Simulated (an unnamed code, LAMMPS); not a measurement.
# Molecular dynamics of liquid Li2CO3 at 1100 K (114 atoms), part 2 of 2

Aim: follow liquid Li2CO3 at 1100 K (114 atoms) for a short time with forces from DFT, then look at structure and electrons in the last frame.

unnamed code; Kohn-Sham DFT, r2SCAN, PAW (set soft_2), plane waves.

The cell: 19 C, 57 O and 38 Li. The starting topology of bonds comes from the classical model. Sampling is at Γ alone, for a cell whose shortest periodic width is 11 Å.

So far, density (g/cm³): step 5 (local order late in the run) 1.79.

### 6. Single point at the last frame

The last frame is solved once more, with the analyses that the dynamics left out.

Contents of input.yaml:

```yaml
crystal:
  lattice:
    - [10.9164, 0.0, 0.0]
    - [0.0, 10.9164, 0.0]
    - [0.0, 0.0, 10.9164]
  atoms:
    - { symbol: C, position: [0.87907, 0.73838, 0.8798] }
    - { symbol: O, position: [0.94501, 0.70504, 0.78136] }
    - { symbol: O, position: [0.91381, 0.82726, 0.93603] }
    - { symbol: O, position: [0.81241, 0.66951, 0.93875] }
    - { symbol: C, position: [0.01105, 0.10772, 0.66031] }
    - { symbol: O, position: [0.08723, 0.12613, 0.56991] }
    - { symbol: O, position: [0.93039, 0.18189, 0.67117] }
    - { symbol: O, position: [0.03158, 0.01461, 0.73287] }
    - { symbol: C, position: [0.23853, 0.69658, 0.93885] }
    - { symbol: O, position: [0.35281, 0.68488, 0.96917] }
    - { symbol: O, position: [0.18057, 0.60824, 0.88922] }
    - { symbol: O, position: [0.19247, 0.79986, 0.96628] }
    - { symbol: C, position: [0.4028, 0.89707, 0.30444] }
    - { symbol: O, position: [0.45858, 0.89249, 0.41522] }
    - { symbol: O, position: [0.41307, 0.00244, 0.24334] }
    - { symbol: O, position: [0.34336, 0.80748, 0.26262] }
    - { symbol: C, position: [0.23542, 0.72505, 0.50594] }
    - { symbol: O, position: [0.14567, 0.69848, 0.4241] }
    - { symbol: O, position: [0.22484, 0.79338, 0.59714] }
    - { symbol: O, position: [0.31251, 0.6413, 0.50779] }
    - { symbol: C, position: [0.02252, 0.62462, 0.16237] }
    - { symbol: O, position: [0.13822, 0.61105, 0.18371] }
    - { symbol: O, position: [0.9739, 0.53522, 0.09536] }
    - { symbol: O, position: [0.95478, 0.70619, 0.21445] }
    - { symbol: C, position: [0.06792, 0.02242, 0.15796] }
    - { symbol: O, position: [0.15505, 0.02298, 0.07013] }
    - { symbol: O, position: [0.96074, 0.98044, 0.12568] }
    - { symbol: O, position: [0.09654, 0.98521, 0.26102] }
    - { symbol: C, position: [0.43521, 0.35421, 0.98527] }
    - { symbol: O, position: [0.38337, 0.39157, 0.88779] }
    - { symbol: O, position: [0.42007, 0.24094, 0.99779] }
    - { symbol: O, position: [0.46966, 0.43073, 0.07271] }
    - { symbol: C, position: [0.54395, 0.66061, 0.68308] }
    - { symbol: O, position: [0.55323, 0.75802, 0.62587] }
    - { symbol: O, position: [0.44224, 0.627, 0.73205] }
    - { symbol: O, position: [0.64976, 0.58628, 0.69569] }
    - { symbol: C, position: [0.40725, 0.28792, 0.53475] }
    - { symbol: O, position: [0.4034, 0.23903, 0.43227] }
    - { symbol: O, position: [0.30839, 0.31028, 0.59102] }
    - { symbol: O, position: [0.5152, 0.30395, 0.58083] }
    - { symbol: C, position: [0.68745, 0.29836, 0.89472] }
    - { symbol: O, position: [0.70842, 0.40573, 0.95099] }
    - { symbol: O, position: [0.70507, 0.19873, 0.93861] }
    - { symbol: O, position: [0.67501, 0.30649, 0.77797] }
    - { symbol: C, position: [0.66565, 0.89088, 0.05477] }
    - { symbol: O, position: [0.57454, 0.91044, 0.97154] }
    - { symbol: O, position: [0.6547, 0.78676, 0.10249] }
    - { symbol: O, position: [0.69917, 0.98946, 0.11248] }
    - { symbol: C, position: [0.84327, 0.4431, 0.50871] }
    - { symbol: O, position: [0.92392, 0.44543, 0.5911] }
    - { symbol: O, position: [0.73694, 0.4002, 0.52725] }
    - { symbol: O, position: [0.86483, 0.49404, 0.41043] }
    - { symbol: C, position: [0.1838, 0.38288, 0.29419] }
    - { symbol: O, position: [0.08419, 0.41891, 0.33986] }
    - { symbol: O, position: [0.15996, 0.31709, 0.20047] }
    - { symbol: O, position: [0.29128, 0.429, 0.31008] }
    - { symbol: C, position: [0.78348, 0.21433, 0.28777] }
    - { symbol: O, position: [0.81268, 0.2781, 0.19395] }
    - { symbol: O, position: [0.86857, 0.15583, 0.33672] }
    - { symbol: O, position: [0.67184, 0.16328, 0.29512] }
    - { symbol: C, position: [0.05188, 0.35001, 0.84458] }
    - { symbol: O, position: [0.09609, 0.33629, 0.74439] }
    - { symbol: O, position: [0.09566, 0.29192, 0.94062] }
    - { symbol: O, position: [0.94663, 0.38427, 0.85893] }
    - { symbol: C, position: [0.37257, 0.0789, 0.79581] }
    - { symbol: O, position: [0.36745, 0.02391, 0.90419] }
    - { symbol: O, position: [0.46882, 0.14494, 0.78071] }
    - { symbol: O, position: [0.29072, 0.05753, 0.71761] }
    - { symbol: C, position: [0.8594, 0.85692, 0.47089] }
    - { symbol: O, position: [0.9683, 0.91097, 0.5016] }
    - { symbol: O, position: [0.79076, 0.86194, 0.36757] }
    - { symbol: O, position: [0.8154, 0.77219, 0.53945] }
    - { symbol: C, position: [0.61849, 0.55106, 0.32091] }
    - { symbol: O, position: [0.56655, 0.44478, 0.32065] }
    - { symbol: O, position: [0.55714, 0.63376, 0.3647] }
    - { symbol: O, position: [0.70518, 0.58964, 0.25906] }
    - { symbol: Li, position: [0.04443, 0.84542, 0.34268] }
    - { symbol: Li, position: [0.26115, 0.10593, 0.54929] }
    [... 30 atom lines left out ...]
    - { symbol: Li, position: [0.05393, 0.55105, 0.42884] }
    - { symbol: Li, position: [0.64759, 0.32568, 0.41504] }
    - { symbol: Li, position: [0.41669, 0.7635, 0.54089] }
    - { symbol: Li, position: [0.62434, 0.36188, 0.11022] }
    - { symbol: Li, position: [0.1413, 0.30962, 0.60299] }
    - { symbol: Li, position: [0.61433, 0.41985, 0.66011] }
kpoints:
  mp_grid: { grid: [1, 1, 1] }
hamiltonian:
  xc: r2scan
scf:
  occupations: { method: fermi_dirac, width: 0.025 }
output:
  forces: true
  stress: true
  populations: true
  dos:
    method: { smearing: { sigma: 0.15 } }
    de: 0.1
    projected: { site_lists: { C: [C], Li: [Li], O: [O] } }
  eigenvalues: true
  write_density: true
  write_potential: true
  volumetric_format: npy
```

The run is started by

```bash
> dft run input.yaml --threads 4 --pin off --max-ram 8192MiB --backend cpu --events-out ev --progress --plain --runs-dir out
```

Wall time 57 s (4 threads of Arm Neoverse V1, shared host); peak memory 3.3 GiB.

The program notes that the exchange-correlation potential is rough where the density is thin.

Read from the output:

* free energy: -45034.1213 eV
* free energy per atom: -395.0362 eV/atom
* SCF cycles: 11
* pressure: 2.933 GPa
* r.m.s. force component: 1.74 eV/Å
* longest force: 8.453 eV/Å
* Fermi energy: 3.189 eV
* gap (highest filled to lowest empty level): 2.359 eV
* spilling of the projection: 0.009799

Neighbours are counted within 2.58 Å (O-Li), 1.73 Å (O-C), the cutoffs taken from the dynamics.

Length of the force by element and coordination:

```csv
element,coordination,atoms,mean length of the force (eV/Å),spread,least,most
C,all,19,4.06,2.25,0.958,8.45
Li,all,38,1.14,0.688,0.371,3.16
Li,2,2,0.669,0.252,0.417,0.920
Li,3,6,0.976,0.355,0.476,1.56
Li,4,23,1.25,0.793,0.371,3.16
Li,5,6,0.852,0.150,0.647,1.13
Li,6,1,2.21,0,2.21,2.21
O,all,57,2.77,1.47,0.114,7.19
O,2,3,2.83,1.77,0.328,4.08
O,3,21,2.84,1.21,0.114,6.04
O,4,27,2.90,1.65,1.07,7.19
O,5,6,1.91,0.872,0.691,3.35
```

Löwdin charges by element and coordination (they lack the spilled electrons, 0.046 e an atom on average):

```csv
element,coordination,atoms,mean charge (e),spread,least,most
C,all,19,0.698,0.0289,0.634,0.740
Li,all,38,0.789,0.0169,0.763,0.827
Li,2,2,0.812,0.0116,0.801,0.824
Li,3,6,0.808,0.0151,0.785,0.827
Li,4,23,0.786,0.0133,0.763,0.810
Li,5,6,0.778,0.01,0.765,0.795
Li,6,1,0.770,0,0.770,0.770
O,all,57,-0.667,0.0576,-0.806,-0.557
O,2,3,-0.576,0.0137,-0.591,-0.557
O,3,21,-0.634,0.0488,-0.747,-0.564
O,4,27,-0.695,0.0443,-0.806,-0.613
O,5,6,-0.704,0.0371,-0.752,-0.651
```

States in the cell by windows of 1 eV, zero at the Fermi level; the larger projections on atomic orbitals stand beside the total:

```csv
from (eV),to (eV),total,O p,C p,Li s,O s
-10,-9,23.1,13.7,1.5,0.8,5.1
-9,-8,55.3,35.9,11.1,1.1,6.1
-8,-7,43.5,28.0,10.2,0.6,4.1
-7,-6,10.7,6.8,2.9,0.1,0.8
-6,-5,8.6,8.0,0.0,0.3,0.0
-5,-4,51.4,48.8,0.3,1.4,0.2
-4,-3,68.3,65.9,0.2,0.9,0.3
-3,-2,44.5,43.4,0.1,0.3,0.1
-2,-1,17.1,16.7,0.0,0.1,0.0
-1,0,0.2,0.1,0.0,0.0,0.0
0,1,0.1,0.0,0.0,0.0,0.0
1,2,2.3,0.8,0.7,0.3,0.1
2,3,7.5,2.2,2.2,1.8,0.3
3,4,14.3,2.8,3.0,5.3,0.7
4,5,25.8,6.8,8.5,5.5,0.8
```

Between -26 and -10 eV lie 130 more states.

The stored curve holds about 453 of the 532 electrons; the rest, give or take the few that broadening carries across the Fermi level, lie in deeper levels below its range.

The levels nearest the highest filled one (over half full), pooled over k-points and spins:

```csv
level less the highest filled one (eV),occupation
-0.484,2
-0.377,2
-0.333,2
-0.211,2
-0.199,2
0,2
2.36,0
3.26,0
3.55,0
3.75,0
4.02,0
4.37,0
```

Valence density in the ac plane at fractional y = 0.306, with atoms of C and O and Li within 0.2 Å of it. It is the smooth field of the valence electrons, not physical close to the nuclei.

Ten steps, logarithmic in the rise over the least value, from '_' (0.0 e/Å³) to '@' (6.8 e/Å³), each cell a mean:
```
--**%%@@##==::____..::==**##**==::....::======--..__________..
==##@@@@%%++::..__..::--==++==--....::==++****==::..__....::::
==**####**--..____..::--==--::..____::==**##**==::..__::--====
++****++--::..____..::----::..____..::++####**==::__..::--====
==**##**++--..______....::....____..--**@@@@%%++::____..::----
--**%%@@##==::______..++##==..____..--##@@@@%%++::____......::
--**%%%%##==::____..--%%@@##::......::==**##++--..__--++==::..
::--++++==--....--====++**==::----::::::::::::..____--**++::..
....::++%%**----**%%%%**==--++####**--........________::......
____::##@@%%==++%%@@@@##**++##@@@@%%++::..........______....__
______--++==::==##%%%%########%%@@%%==::..::::::::..__________
____________..::--++++************++--....::----::..__________
________________..::--++****==--::::..--==::::::....__________
__________________..::==++++==::..__::##@@**....______________
__............____..::--====--..____::**%%++..________________
__..::::::::::::........::....________..::............________
....::::--====--::....__________________......::----::..______
::..::==**##**==::..______________________..::--++++++--....::
--::==**@@@@%%++::________________________..::++##%%##++--::==
....--**@@@@%%++::________________________..--++%%@@%%++--....
__..::==++**++--..__________..______..::....::--++**++--..____
____....::::....______..::::::....__..::::____..::::....______
__..::::....________..--==++==--....____......________________
::--++++==::..______::==**##**==::..__....::::..______________
```
Columns run along a (10.9 Å), rows up along c (10.9 Å). Atoms in or near the plane, at fractional coordinates: C at (0.41, 0.53), O at (0.31, 0.59), O at (0.52, 0.58), C at (0.69, 0.89), O at (0.68, 0.78), O at (0.16, 0.20), O at (0.10, 0.94), Li at (0.39, 0.72), Li at (0.14, 0.60).

Electrostatic potential energy in the ac plane at fractional y = 0.306, with atoms of C and O and Li within 0.2 Å of it. With pseudopotentials it is smooth inside the atoms' cores, unlike the true potential.

Ten even steps from '_' (-39 eV) to '@' (8 eV), each cell a mean:
```
@@##::..==@@@@@@@@@@@@%%++::==##%%@@@@%%######%%@@@@@@@@@@@@@@
@@++____::%%@@@@@@@@@@@@%%####%%@@@@%%##::__..**@@@@@@@@@@@@@@
##==::--##@@@@@@@@@@@@@@@@@@@@@@@@@@%%**______++%%@@@@@@@@@@%%
++....**%%@@@@@@@@@@@@@@@@@@@@@@@@@@@@##--__--##@@@@@@@@@@@@%%
##++==++%%@@@@@@@@@@@@%%%%@@@@@@@@@@@@++____::%%@@@@@@@@@@@@%%
%%**....==@@@@@@@@@@%%++==**%%@@@@@@@@++____::%%@@@@%%%%%%@@@@
@@##::..++@@@@@@@@@@##--..==##@@@@@@@@%%**++##@@@@%%**++**%%@@
@@@@%%####%%@@@@@@%%%%**++**%%@@@@@@@@@@@@@@@@@@@@%%**++++%%@@
@@@@%%++--==##%%**----**##%%%%++++##@@@@@@@@@@@@@@@@%%%%%%@@@@
@@@@##==..--**%%::____::++++--____::%%@@@@@@@@@@@@@@@@@@@@@@@@
@@@@%%**++**%%%%++....______..____--%%@@@@@@@@@@@@@@@@@@@@@@@@
@@@@@@%%%%%%@@@@@@%%##--____==**##%%@@@@@@@@@@@@@@@@@@@@@@@@@@
@@@@@@@@@@@@@@@@@@@@@@##++++%%@@@@@@%%##**##%%@@@@@@@@@@@@@@@@
@@@@@@@@@@@@@@@@@@@@@@@@##%%@@@@@@%%##--::==##@@@@@@@@@@@@@@@@
@@@@@@@@@@@@@@@@@@@@@@@@@@@@@@@@@@@@##==--++%%%%@@@@@@@@@@@@@@
@@@@@@@@@@%%%%@@@@@@@@@@@@@@@@@@@@@@%%%%##%%%%%%%%@@@@@@@@@@@@
@@@@@@@@%%%%%%%%@@@@@@@@@@@@@@@@@@@@@@@@@@@@%%%%%%%%@@@@@@@@%%
##%%@@%%**++##%%@@@@@@@@@@%%%%@@@@@@@@@@@@@@@@%%%%##%%@@%%%%##
**%%@@**____--%%@@@@@@@@%%%%%%@@@@@@@@@@@@@@@@%%--..--%%%%##**
%%@@@@**..__--@@@@@@@@@@@@@@@@@@@@%%%%%%%%@@@@%%::__::%%@@%%##
@@@@@@@@####@@@@@@@@@@@@@@@@@@@@@@%%##**##%%@@@@%%**%%@@@@@@@@
@@@@@@@@@@@@@@@@@@@@@@@@@@@@@@@@@@%%##**##%%@@@@@@@@@@@@@@@@@@
@@@@@@@@@@@@@@@@@@@@@@@@%%%%%%%%@@%%%%%%%%@@@@@@@@@@@@@@@@@@@@
@@@@@@%%@@@@@@@@@@@@@@%%**::==##%%@@@@%%%%@@@@@@@@@@@@@@@@@@@@
```
Columns run along a (10.9 Å; values clipped at the 3rd and 97th percentile), rows up along c (10.9 Å). Atoms in or near the plane, at fractional coordinates: C at (0.41, 0.53), O at (0.31, 0.59), O at (0.52, 0.58), C at (0.69, 0.89), O at (0.68, 0.78), O at (0.16, 0.20), O at (0.10, 0.94), Li at (0.39, 0.72), Li at (0.14, 0.60).

Mean Löwdin charges: C +0.70, Li +0.79, O -0.67 e (they miss 0.98 % of the electrons, so they add up to more than the cell's charge).

Local excerpt of 10 atoms (numbers count through the whole input) about C25, which bears the longest force; x, y, z are measured from there.

```csv
atom,x,y,z,distance (Å),bonds,Löwdin charge (e),Fx,Fy,Fz (eV/Å)
C25,0.00,0.00,0.00,0.00,3,0.67,0.16,-6.66,-5.21
O28,0.31,-0.41,1.13,1.24,4,-0.61,1.64,2.33,4.46
O27,-1.17,-0.46,-0.35,1.31,4,-0.70,-0.51,3.74,-0.51
O26,0.95,0.01,-0.96,1.35,5,-0.67,-1.52,2.49,1.65
Li81,1.92,0.47,0.78,2.12,3,0.80,1.50,0.28,-0.33
Li103,-0.93,2.52,0.77,2.80,4,0.79,0.67,1.12,-0.12
Li77,-0.26,-1.93,2.02,2.80,4,0.78,0.29,-1.30,0.08
Li90,-0.06,-1.34,-2.49,2.83,5,0.80,0.71,0.38,-0.09
Li80,-2.11,-1.66,-0.94,2.85,4,0.79,-1.01,-1.10,1.84
Li89,-2.75,-0.07,0.93,2.91,5,0.78,-0.67,-0.48,-0.06
```

The column of bonds counts only the pairs O-Li within 2.58 Å, O-C within 1.73 Å; other neighbours, such as metal atoms beside each other in a compound, aren't counted, and periodic images can show an atom twice.

### 7. Outcome

```yaml
mean_temperature_second_half: 1431 K
temperature_swing_second_half: 151 K
mean_pressure_second_half: 1.229 GPa
slope_of_the_conserved_energy_against_time_by_least_squares: -0.1197 meV/atom/ps
free_energy_per_atom: -395.0362 eV/atom
pressure: 2.933 GPa
r_m_s_force_component: 1.74 eV/Å
spacing_of_highest_filled_and_lowest_empty_level: 2.359 eV
wall_time_of_the_3_dft_runs: 47 min
```

What this shows: Over the second half of 100 fs the temperature averages 1431 K with swings of 151 K r.m.s. The conserved energy stays within 0.83 meV/atom, peak to peak. The mean temperature of 1431 K lies well off the 1100 K of the input: without a thermostat, the energy that the start releases heats the cell. The count of bonds goes from 217 in the first frame to 207 in the last, by one set of cutoffs: 40 pairs passed out of them and 30 came within. The run spans 0.10 ps, too short for its means to be equilibrium values. Counting bonds as in the table, all C atoms have 3, 61 % of Li atoms have 4 and 47 % of O atoms have 4 bonded neighbours. The highest filled and lowest empty levels differ by 2.36 eV (at Γ alone); a semilocal functional tends to put such gaps too low. In a disordered cell it changes from sample to sample and from frame to frame.

What to keep in mind: The starting topology of bonds comes from the classical model; in DFT 40 of its 217 bonded pairs passed out of the cutoffs and 30 came within them. The stress is far from hydrostatic: its diagonal is 2.0, 1.8, 5.0 GPa, compression counted positive. The pressure of 2.9 GPa is that of one thermal frame at a volume set beforehand, without the kinetic term.

[Logs are printed without paths, hosts, clocks, repeated set-up lines and the standing remarks that a program may print on its own settings, such as how far it seeks lower states.]

[Hosts, paths, dates, database ids (printed as entryN), source tags and the programs' standing remarks are cut or masked in the printed files.]
